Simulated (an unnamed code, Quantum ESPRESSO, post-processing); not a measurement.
# Thickness dependence of 1T-PtSe2, part 3 of 7

What does each added layer of 1T-PtSe2 bring in screening, and what does it do to the gap?

Quantum ESPRESSO 7.5; plane-wave DFT, RPBE, GBRV ultrasoft pseudopotentials made under PBE; geometry by the unnamed code with PAW datasets.

So far. Step 3 (Ground state, 1 layer: no field): The run needed 12 iterations to bring the estimated error under 1e-09 Ry; the largest force on any atom, held or free, is 0.18 eV/Å.

**6. Potential by pp.x, 1 layer**

The input, n1.f1.pot.in:

```
&inputpp
  prefix = 'n1.f1'
  outdir = './out'
  filplot = 'n1.f1.pot.dat'
  plot_num = 11
/
```

Run with:

```
> OMP_NUM_THREADS=1 mpirun -n 8 pp.x -in n1.f1.pot.in > n1.f1.pot.out
```

Read from the output:

```
slope of the potential above                                          : 0.1000 eV/Å
upper vacuum line continued to the top atoms, over the valence top    : 5.542 eV
slope of the potential below                                          : 0.09995 eV/Å
lower vacuum line continued to the bottom atoms, over the valence top : 5.768 eV
```

The slope in the vacuum is 0.100 eV/Å for an applied 0.10 V/Å, as it should be.

**7. Band structure, 1 layer: no field**

The density is frozen and the levels are solved along a path.

The input, n1.f0.bands.in:

```
&control
  prefix = 'n1.f0.bands'
  outdir = './out'
  pseudo_dir = './pseudo'
  calculation = 'bands'
  tefield = .true.
  dipfield = .true.
/
&system
  ibrav = 0
  nat = 3
  ntyp = 2
  ecutwfc = 40
  ecutrho = 200
  input_dft = 'rpbe'
  occupations = 'smearing'
  smearing = 'fd'
  degauss = 0.004
  edir = 3
  emaxpos = 0.97
  eopreg = 0.04
  eamp = 0.0
  nbnd = 18
/
&electrons
  conv_thr = 1e-07
  mixing_beta = 0.4
  electron_maxstep = 120
  mixing_mode = 'local-TF'
/
ATOMIC_SPECIES
  Se  78.9710  se_pbe_v1.uspp.F.UPF
  Pt  195.0840  pt_pbe_v1.4.uspp.F.UPF
CELL_PARAMETERS angstrom
  3.74882808473110 -0.00000000000000 0.00000000000000
  -1.87441404236555 3.24658035579769 0.00000000000000
  0.00000000000000 0.00000000000000 19.26771779550000
ATOMIC_POSITIONS crystal
  Se  0.666666666667 0.333333333333 0.432157906571
  Pt  0.000000000000 0.000000000000 0.500000014510
  Se  0.333333333333 0.666666666667 0.567842078919
K_POINTS crystal_b
4
  0.0000000000 0.0000000000 0.0000000000 12
  0.5000000000 0.0000000000 0.0000000000 12
  0.3333333333 0.3333333333 0.0000000000 12
  0.0000000000 0.0000000000 0.0000000000 1
```

Run with:

```
> cp -r out/n1.f0.save out/n1.f0.bands.save
> cp out/n1.f0.xml out/n1.f0.bands.xml
> OMP_NUM_THREADS=1 mpirun -n 8 pw.x -nk 8 -in n1.f0.bands.in > n1.f0.bands.out
```

Output:

```text
[banner, memory and clock lines left out]
Program PWSCF v.7.5 starts

          URL

     Presently no symmetry can be used with electric field

     IMPORTANT: XC functional enforced from input :
     Exchange-correlation= RPBE
                           (   1   4  44   4   0   0   0)
     Any further DFT definition will be discarded
     Please, verify this is what you really want

     Atomic positions and unit cell read from directory:
     ./out/n1.f0.bands.save/

     G-vector sticks info

     bravais-lattice index     =            0
     lattice parameter (alat)  =       7.0843  a.u.
     unit-cell volume          =    1582.5176 (a.u.)^3
     number of atoms/cell      =            3
     number of atomic types    =            2
     number of electrons       =        28.00
     number of Kohn-Sham states=           18
     kinetic-energy cutoff     =      40.0000  Ry
     charge density cutoff     =     200.0000  Ry
     Exchange-correlation= RPBE
                           (   1   4  44   4   0   0   0)

     celldm(1)=   7.084258  celldm(2)=   0.000000  celldm(3)=   0.000000
     celldm(4)=   0.000000  celldm(5)=   0.000000  celldm(6)=   0.000000

     crystal axes: (cart. coord. in units of alat)
               a(1) = (   1.000000  -0.000000   0.000000 )
               a(2) = (  -0.500000   0.866025   0.000000 )
               a(3) = (   0.000000   0.000000   5.139664 )

     reciprocal axes: (cart. coord. in units 2 pi/alat)
               b(1) = (  1.000000  0.577350 -0.000000 )
               b(2) = (  0.000000  1.154701 -0.000000 )
               b(3) = ( -0.000000 -0.000000  0.194565 )

     PseudoPot. # 1 for Se read from file:
     ./pseudo/se_pbe_v1.uspp.F.UPF
     Pseudo is Ultrasoft + core correction, Zval =  6.0
     Generated by new atomic code, or converted to UPF format
     Using radial grid of  877 points,  6 beta functions with:
                l(1) =   0
                l(2) =   0
                l(3) =   1
                l(4) =   1
                l(5) =   2
                l(6) =   2
     Q(r) pseudized with  8 coefficients,  rinner =    1.300   1.300   1.300
                                                       1.300   1.300

     PseudoPot. # 2 for Pt read from file:
     ./pseudo/pt_pbe_v1.4.uspp.F.UPF
     Pseudo is Ultrasoft + core correction, Zval = 16.0
     Generated by new atomic code, or converted to UPF format
     Using radial grid of  985 points,  6 beta functions with:
                l(1) =   0
                l(2) =   0
                l(3) =   1
                l(4) =   1
                l(5) =   2
                l(6) =   2
     Q(r) pseudized with  8 coefficients,  rinner =    1.300   1.300   1.300
                                                       1.300   1.300

     atomic species   valence    mass     pseudopotential
     Se                6.00    78.97100     Se( 1.00)
     Pt               16.00   195.08400     Pt( 1.00)

     No symmetry found

   Cartesian axes

     site n.     atom                  positions (alat units)
         1        Se     tau(   1) = (   0.5000000   0.2886751   2.2211466  )
         2        Pt     tau(   2) = (   0.0000000   0.0000000   2.5698322  )
         3        Se     tau(   3) = (  -0.0000000   0.5773503   2.9185176  )

     number of k points=    37  Fermi-Dirac smearing, width (Ry)=  0.0040
                       cart. coord. in units 2pi/alat
        k(    1) = (   0.0000000   0.0000000   0.0000000), wk =   0.0540541
        k(    2) = (   0.0416667   0.0240563   0.0000000), wk =   0.0540541
        k(    3) = (   0.0833333   0.0481125   0.0000000), wk =   0.0540541
        k(    4) = (   0.1250000   0.0721688   0.0000000), wk =   0.0540541
        k(    5) = (   0.1666667   0.0962250   0.0000000), wk =   0.0540541
        k(    6) = (   0.2083333   0.1202813   0.0000000), wk =   0.0540541
        k(    7) = (   0.2500000   0.1443376   0.0000000), wk =   0.0540541
        k(    8) = (   0.2916667   0.1683938   0.0000000), wk =   0.0540541
        k(    9) = (   0.3333333   0.1924501   0.0000000), wk =   0.0540541
        k(   10) = (   0.3750000   0.2165064   0.0000000), wk =   0.0540541
        k(   11) = (   0.4166667   0.2405626   0.0000000), wk =   0.0540541
        k(   12) = (   0.4583333   0.2646189   0.0000000), wk =   0.0540541
        k(   13) = (   0.5000000   0.2886751   0.0000000), wk =   0.0540541
        k(   14) = (   0.4861111   0.3127314   0.0000000), wk =   0.0540541
        k(   15) = (   0.4722222   0.3367877   0.0000000), wk =   0.0540541
        k(   16) = (   0.4583333   0.3608439   0.0000000), wk =   0.0540541
        k(   17) = (   0.4444444   0.3849002   0.0000000), wk =   0.0540541
        k(   18) = (   0.4305556   0.4089564   0.0000000), wk =   0.0540541
        k(   19) = (   0.4166667   0.4330127   0.0000000), wk =   0.0540541
        k(   20) = (   0.4027778   0.4570690   0.0000000), wk =   0.0540541
        k(   21) = (   0.3888889   0.4811252   0.0000000), wk =   0.0540541
        k(   22) = (   0.3750000   0.5051815   0.0000000), wk =   0.0540541
        k(   23) = (   0.3611111   0.5292377   0.0000000), wk =   0.0540541
        k(   24) = (   0.3472222   0.5532940   0.0000000), wk =   0.0540541
        k(   25) = (   0.3333333   0.5773503   0.0000000), wk =   0.0540541
        k(   26) = (   0.3055556   0.5292377   0.0000000), wk =   0.0540541
        k(   27) = (   0.2777778   0.4811252   0.0000000), wk =   0.0540541
        k(   28) = (   0.2500000   0.4330127   0.0000000), wk =   0.0540541
        k(   29) = (   0.2222222   0.3849002   0.0000000), wk =   0.0540541
        k(   30) = (   0.1944444   0.3367877   0.0000000), wk =   0.0540541
        k(   31) = (   0.1666667   0.2886751   0.0000000), wk =   0.0540541
        k(   32) = (   0.1388889   0.2405626   0.0000000), wk =   0.0540541
        k(   33) = (   0.1111111   0.1924501   0.0000000), wk =   0.0540541
        k(   34) = (   0.0833333   0.1443376   0.0000000), wk =   0.0540541
        k(   35) = (   0.0555556   0.0962250   0.0000000), wk =   0.0540541
        k(   36) = (   0.0277778   0.0481125   0.0000000), wk =   0.0540541
        k(   37) = (   0.0000000   0.0000000   0.0000000), wk =   0.0540541

     Dense  grid:    75463 G-vectors     FFT dimensions: (  32,  32, 180)

     Smooth grid:    54177 G-vectors     FFT dimensions: (  30,  30, 150)

     The potential is recalculated from file :
     ./out/n1.f0.bands.save/charge-density

     negative rho (up, down):  1.717E-01 0.000E+00

     Adding external electric field

     Computed dipole along edir(3) :
        Dipole               -0.0000 Ry au,         -0.0000 Debye
        Dipole field         -0.0000 Ry au,

[...]
-5.0714  -4.5279  -3.5976  -1.8634  -1.7416  -1.6581  -0.1005   1.0324
     3.8493   4.0894

          k = 0.2500 0.1443 0.0000 (  6756 PWs)   bands (ev):

   -54.2695 -54.2655 -54.1909 -14.8415 -13.7161  -6.5461  -6.2381  -6.0236
    -5.3173  -4.5415  -3.6963  -2.1140  -1.9103  -1.7306  -0.1180   1.0094
     3.9563   4.2052

          k = 0.2917 0.1684 0.0000 (  6758 PWs)   bands (ev):

   -54.2709 -54.2659 -54.1907 -14.6623 -13.7343  -6.6059  -6.1764  -6.0264
    -5.3756  -4.5111  -3.7481  -2.4688  -2.1307  -1.8765   0.0343   1.0210
     3.7278   4.4972

          k = 0.3333 0.1925 0.0000 (  6758 PWs)   bands (ev):

   -54.2721 -54.2662 -54.1905 -14.4811 -13.7542  -6.7996  -6.1321  -6.0013
    -5.2721  -4.4284  -3.7608  -2.8634  -2.3881  -2.0665   0.2574   1.0540
     3.5108   4.8139

          k = 0.3750 0.2165 0.0000 (  6760 PWs)   bands (ev):

   -54.2732 -54.2665 -54.1904 -14.3104 -13.7759  -7.0586  -6.1059  -5.8833
    -5.1423  -4.2933  -3.7318  -3.2355  -2.6663  -2.2915   0.4847   1.0946
     3.3619   4.9872

          k = 0.4167 0.2406 0.0000 (  6768 PWs)   bands (ev):

   -54.2741 -54.2667 -54.1903 -14.1641 -13.8000  -7.2892  -6.0937  -5.7077
    -5.0717  -4.1155  -3.6538  -3.5333  -2.9478  -2.5368   0.6745   1.1313
     3.2816   4.9157

          k = 0.4583 0.2646 0.0000 (  6788 PWs)   bands (ev):

   -54.2746 -54.2668 -54.1902 -14.0574 -13.8259  -7.4434  -6.0894  -5.5079
    -5.1087  -3.9198  -3.7223  -3.5291  -3.2057  -2.7663   0.7992   1.1563
     3.2510   4.8078

          k = 0.5000 0.2887 0.0000 (  6796 PWs)   bands (ev):

   -54.2748 -54.2669 -54.1902 -14.0142 -13.8408  -7.4973  -6.0886  -5.3700
    -5.1937  -3.8030  -3.7818  -3.4525  -3.3432  -2.8803   0.8425   1.1651
     3.2448   4.7643

          k = 0.4861 0.3127 0.0000 (  6780 PWs)   bands (ev):

   -54.2748 -54.2669 -54.1901 -14.0113 -13.8408  -7.4896  -6.0948  -5.3689
    -5.1858  -3.8026  -3.8025  -3.6166  -3.1799  -2.8733   0.8389   1.1312
     3.2694   4.8100

          k = 0.4722 0.3368 0.0000 (  6766 PWs)   bands (ev):

   -54.2747 -54.2670 -54.1901 -14.0030 -13.8407  -7.4666  -6.1121  -5.3663
    -5.1635  -3.9379  -3.8010  -3.7330  -2.9913  -2.8534   0.8278   1.0368
     3.3417   4.9383

          k = 0.4583 0.3608 0.0000 (  6760 PWs)   bands (ev):

   -54.2745 -54.2673 -54.1901 -13.9894 -13.8405  -7.4286  -6.1377  -5.3645
    -5.1303  -4.1711  -3.7968  -3.7661  -2.8251  -2.8232   0.8084   0.9000
     3.4576   5.1270

          k = 0.4444 0.3849 0.0000 (  6768 PWs)   bands (ev):

   -54.2744 -54.2676 -54.1901 -13.9714 -13.8402  -7.3761  -6.1677  -5.3686
    -5.0909  -4.4138  -3.7910  -3.7885  -2.7867  -2.6851   0.7424   0.7798
     3.6101   5.3481

          k = 0.4306 0.4090 0.0000 (  6789 PWs)   bands (ev):

   -54.2742 -54.2680 -54.1901 -13.9498 -13.8397  -7.3096  -6.1986  -5.3899
    -5.0494  -4.6381  -3.8181  -3.7751  -2.7482  -2.5724   0.5837   0.7414
     3.7885   5.5752

          k = 0.4167 0.4330 0.0000 (  6787 PWs)   bands (ev):

   -54.2739 -54.2685 -54.1901 -13.9258 -13.8391  -7.2302  -6.2275  -5.4504
    -5.0095  -4.8153  -3.8482  -3.7568  -2.7117  -2.4868   0.4403   0.6934
     3.9790   5.7909

          k = 0.4028 0.4571 0.0000 (  6797 PWs)   bands (ev):

   -54.2736 -54.2690 -54.1900 -13.9009 -13.8382  -7.1392  -6.2525  -5.5712
    -4.9736  -4.9193  -3.8810  -3.7355  -2.6795  -2.4276   0.3245   0.6364
     4.1651   5.9906

          k = 0.3889 0.4811 0.0000 (  6785 PWs)   bands (ev):

   -54.2733 -54.2695 -54.1900 -13.8767 -13.8369  -7.0389  -6.2721  -5.7404
    -4.9573  -4.9434  -3.9148  -3.7146  -2.6513  -2.3939   0.2444   0.5718
     4.3287   6.1777

          k = 0.3750 0.5052 0.0000 (  6805 PWs)   bands (ev):

   -54.2729 -54.2701 -54.1900 -13.8552 -13.8352  -6.9328  -6.2855  -5.9246
    -4.9583  -4.9202  -3.9476  -3.6980  -2.6238  -2.3847   0.2036   0.5020
     4.4548   6.3562

          k = 0.3611 0.5292 0.0000 (  6801 PWs)   bands (ev):

   -54.2725 -54.2706 -54.1900 -13.8384 -13.8331  -6.8277  -6.2925  -6.0964
    -4.9431  -4.9052  -3.9763  -3.6889  -2.5913  -2.3989   0.2009   0.4294
     4.5362   6.4448

          k = 0.3472 0.5533 0.0000 (  6813 PWs)   bands (ev):

   -54.2721 -54.2712 -54.1900 -13.8304 -13.8283  -6.7393  -6.2932  -6.2304
    -4.9234  -4.9000  -3.9969  -3.6872  -2.5480  -2.4349   0.2315   0.3572
     4.5767   6.5265

          k = 0.3333 0.5774 0.0000 (  6819 PWs)   bands (ev):

   -54.2717 -54.2717 -54.1900 -13.8270 -13.8269  -6.7018  -6.2883  -6.2883
    -4.9067  -4.9067  -4.0049  -3.6882  -2.4907  -2.4906   0.2881   0.2881
     4.5874   6.6379

          k = 0.3056 0.5292 0.0000 (  6795 PWs)   bands (ev):

   -54.2724 -54.2707 -54.1900 -13.8577 -13.8180  -6.7886  -6.2666  -6.1660
    -4.9606  -4.9014  -3.9660  -3.6662  -2.6470  -2.3359   0.1691   0.4432
     4.5660   6.1921

          k = 0.2778 0.4811 0.0000 (  6791 PWs)   bands (ev):

   -54.2728 -54.2698 -54.1900 -13.9402 -13.8058  -6.8543  -6.2425  -5.9823
    -5.0559  -4.9399  -3.8521  -3.5659  -2.8208  -2.1484   0.0866   0.5930
     4.5377   5.7141

          k = 0.2500 0.4330 0.0000 (  6779 PWs)   bands (ev):

   -54.2728 -54.2688 -54.1902 -14.0747 -13.7903  -6.8120  -6.2384  -5.8635
    -5.1445  -5.0023  -3.7259  -3.3706  -2.9149  -1.9564   0.0477   0.6711
     4.5301   5.3316

          k = 0.2222 0.3849 0.0000 (  6767 PWs)   bands (ev):

   -54.2723 -54.2679 -54.1903 -14.2523 -13.7722  -6.6696  -6.2738  -5.8385
    -5.1745  -5.0708  -3.6959  -3.0918  -2.8044  -1.7834   0.0581   0.6362
     4.5521   5.0420

          k = 0.1944 0.3368 0.0000 (  6753 PWs)   bands (ev):

   -54.2715 -54.2671 -54.1905 -14.4572 -13.7522  -6.4728  -6.3447  -5.8845
    -5.1358  -5.1277  -3.7295  -2.7499  -2.5304  -1.6483   0.1281   0.4937
     4.5965   4.7955

          k = 0.1667 0.2887 0.0000 (  6739 PWs)   bands (ev):

   -54.2703 -54.2663 -54.1907 -14.6718 -13.7316  -6.4260  -6.3155  -5.9569
    -5.1451  -5.0202  -3.7355  -2.3745  -2.2246  -1.5670   0.2700   0.3006
     4.4534   4.5450

          k = 0.1389 0.2406 0.0000 (  6721 PWs)   bands (ev):

   -54.2689 -54.2657 -54.1910 -14.8796 -13.7118  -6.4941  -6.2904  -6.0428
    -5.0109  -4.8766  -3.6824  -2.0147  -1.9658  -1.5543   0.1553   0.4864
     4.0985   4.2880

          k = 0.1111 0.1925 0.0000 (  6721 PWs)   bands (ev):

   -54.2675 -54.2652 -54.1912 -15.0668 -13.6941  -6.5378  -6.3515  -6.1638
    -4.7698  -4.7185  -3.5527  -1.7829  -1.7435  -1.6218   0.1791   0.7519
     3.7664   4.0470

          k = 0.0833 0.1443 0.0000 (  6755 PWs)   bands (ev):

   -54.2662 -54.2648 -54.1914 -15.2227 -13.6796  -6.5570  -6.4280  -6.2956
    -4.5652  -4.5477  -3.3321  -1.7613  -1.6690  -1.6021   0.4322   1.0164
     3.4631   3.8422

          k = 0.0556 0.0962 0.0000 (  6733 PWs)   bands (ev):

   -54.2651 -54.2645 -54.1916 -15.3392 -13.6689  -6.5585  -6.4924  -6.4058
    -4.4354  -4.4066  -3.0561  -1.9172  -1.6040  -1.5603   0.8343   1.2285
     3.1905   3.6862

          k = 0.0278 0.0481 0.0000 (  6741 PWs)   bands (ev):

   -54.2645 -54.2643 -54.1917 -15.4112 -13.6624  -6.5530  -6.5349  -6.4766
    -4.3476  -4.3369  -2.8224  -2.0358  -1.5706  -1.5575   1.2253   1.3575
     2.9841   3.5859

          k = 0.0000 0.0000 0.0000 (  6715 PWs)   bands (ev):

   -54.2642 -54.2642 -54.1917 -15.4356 -13.6603  -6.5499  -6.5499  -6.5005
    -4.3163  -4.3163  -2.7306  -2.0795  -1.5600  -1.5600   1.3991   1.3991
     2.9051   3.5491

     XML data file, pseudopotentials, collected wavefunctions

Note: The following floating-point exceptions are signalling: IEEE_UNDERFLOW_FLAG
Note: The following floating-point exceptions are signalling: IEEE_UNDERFLOW_FLAG
Note: The following floating-point exceptions are signalling: IEEE_UNDERFLOW_FLAG
Note: The following floating-point exceptions are signalling: IEEE_UNDERFLOW_FLAG
Note: The following floating-point exceptions are signalling: IEEE_UNDERFLOW_FLAG
Note: The following floating-point exceptions are signalling: IEEE_UNDERFLOW_FLAG
Note: The following floating-point exceptions are signalling: IEEE_UNDERFLOW_FLAG
Note: The following floating-point exceptions are signalling: IEEE_UNDERFLOW_FLAG
```

This step gave:

| Property | Result |
| --- | --- |
| dipole along the normal | 0 e·Å |
| valence top, on the run's zero | -1.554 eV |
| conduction bottom, on the run's zero | -0.1180 eV |
| gap by band count | 1.436 eV |

Band numbers count within the set of bands kept for display. The electronic bands at the labelled points (eV, zero at the highest filled level of the SCF mesh; v1 is the highest filled band, c1 the lowest empty one):

| point | v4 | v3 | v2 | v1 | c1 | c2 | c3 | c4 |
| --- | --- | --- | --- | --- | --- | --- | --- | --- |
| Γ | -1.17 | -0.52 | 0.00 | 0.00 | 2.96 | 2.96 | 4.46 | 5.11 |
| halfway | -2.14 | -0.56 | -0.35 | -0.17 | 1.44 | 2.57 | 5.51 | 5.76 |
| M | -2.22 | -1.89 | -1.79 | -1.32 | 2.40 | 2.72 | 4.80 | 6.32 |
| halfway | -2.29 | -2.20 | -1.15 | -0.93 | 2.00 | 2.25 | 5.54 | 7.35 |
| K | -2.45 | -2.13 | -0.93 | -0.93 | 1.85 | 1.85 | 6.15 | 8.20 |
| halfway | -2.18 | -0.82 | -0.67 | -0.01 | 1.83 | 1.86 | 6.01 | 6.10 |
| Γ | -1.17 | -0.52 | 0.00 | 0.00 | 2.96 | 2.96 | 4.46 | 5.11 |

Along this path the valence top lies between K and Γ and the conduction bottom between Γ and M.

**8. Polarisability from the dipole between 0 and 0.1 V/A, 1 layer**

Read from the output:

| Quantity | Value |
| --- | --- |
| change of slope in the vacuum | 0.09999 eV/Å |
| polarisability a cell | 4.728 Å³ |
| sheet polarisability 4πα/A | 4.882 Å |

Table of change of the potential energy, second field less first by z:

z (Å), change of the potential energy, second field less first (eV) and a bar from the least value:
```
        0     -0.359 ######
        1     -0.618 
        2     -0.518 ##
        3     -0.418 #####
        4     -0.318 #######
        5     -0.219 ##########
        6     -0.122 ############
        7     -0.041 ##############
        8     -0.005 ###############
        9      0.000 ###############
       10      0.000 ###############
       11      0.003 ###############
       12      0.027 ################
       13      0.099 ##################
       14      0.194 ####################
       15      0.294 #######################
       16      0.394 #########################
       17      0.494 ############################
       18      0.594 ##############################
       19      0.114 ##################
```

[end of part 3 of 7]

[Logs are printed without paths, hosts, clocks, repeated set-up lines and the standing remarks that a program may print on its own settings, such as how far it seeks lower states.]

[Hosts, paths, dates, database ids (printed as entryN), source tags and the programs' standing remarks are cut or masked in the printed files.]

[Maps of the electrostatic potential energy from the unnamed code leave out the sawtooth potential of an applied field or a dipole correction, so their vacuum need not be flat; planar profiles and work functions include it.]
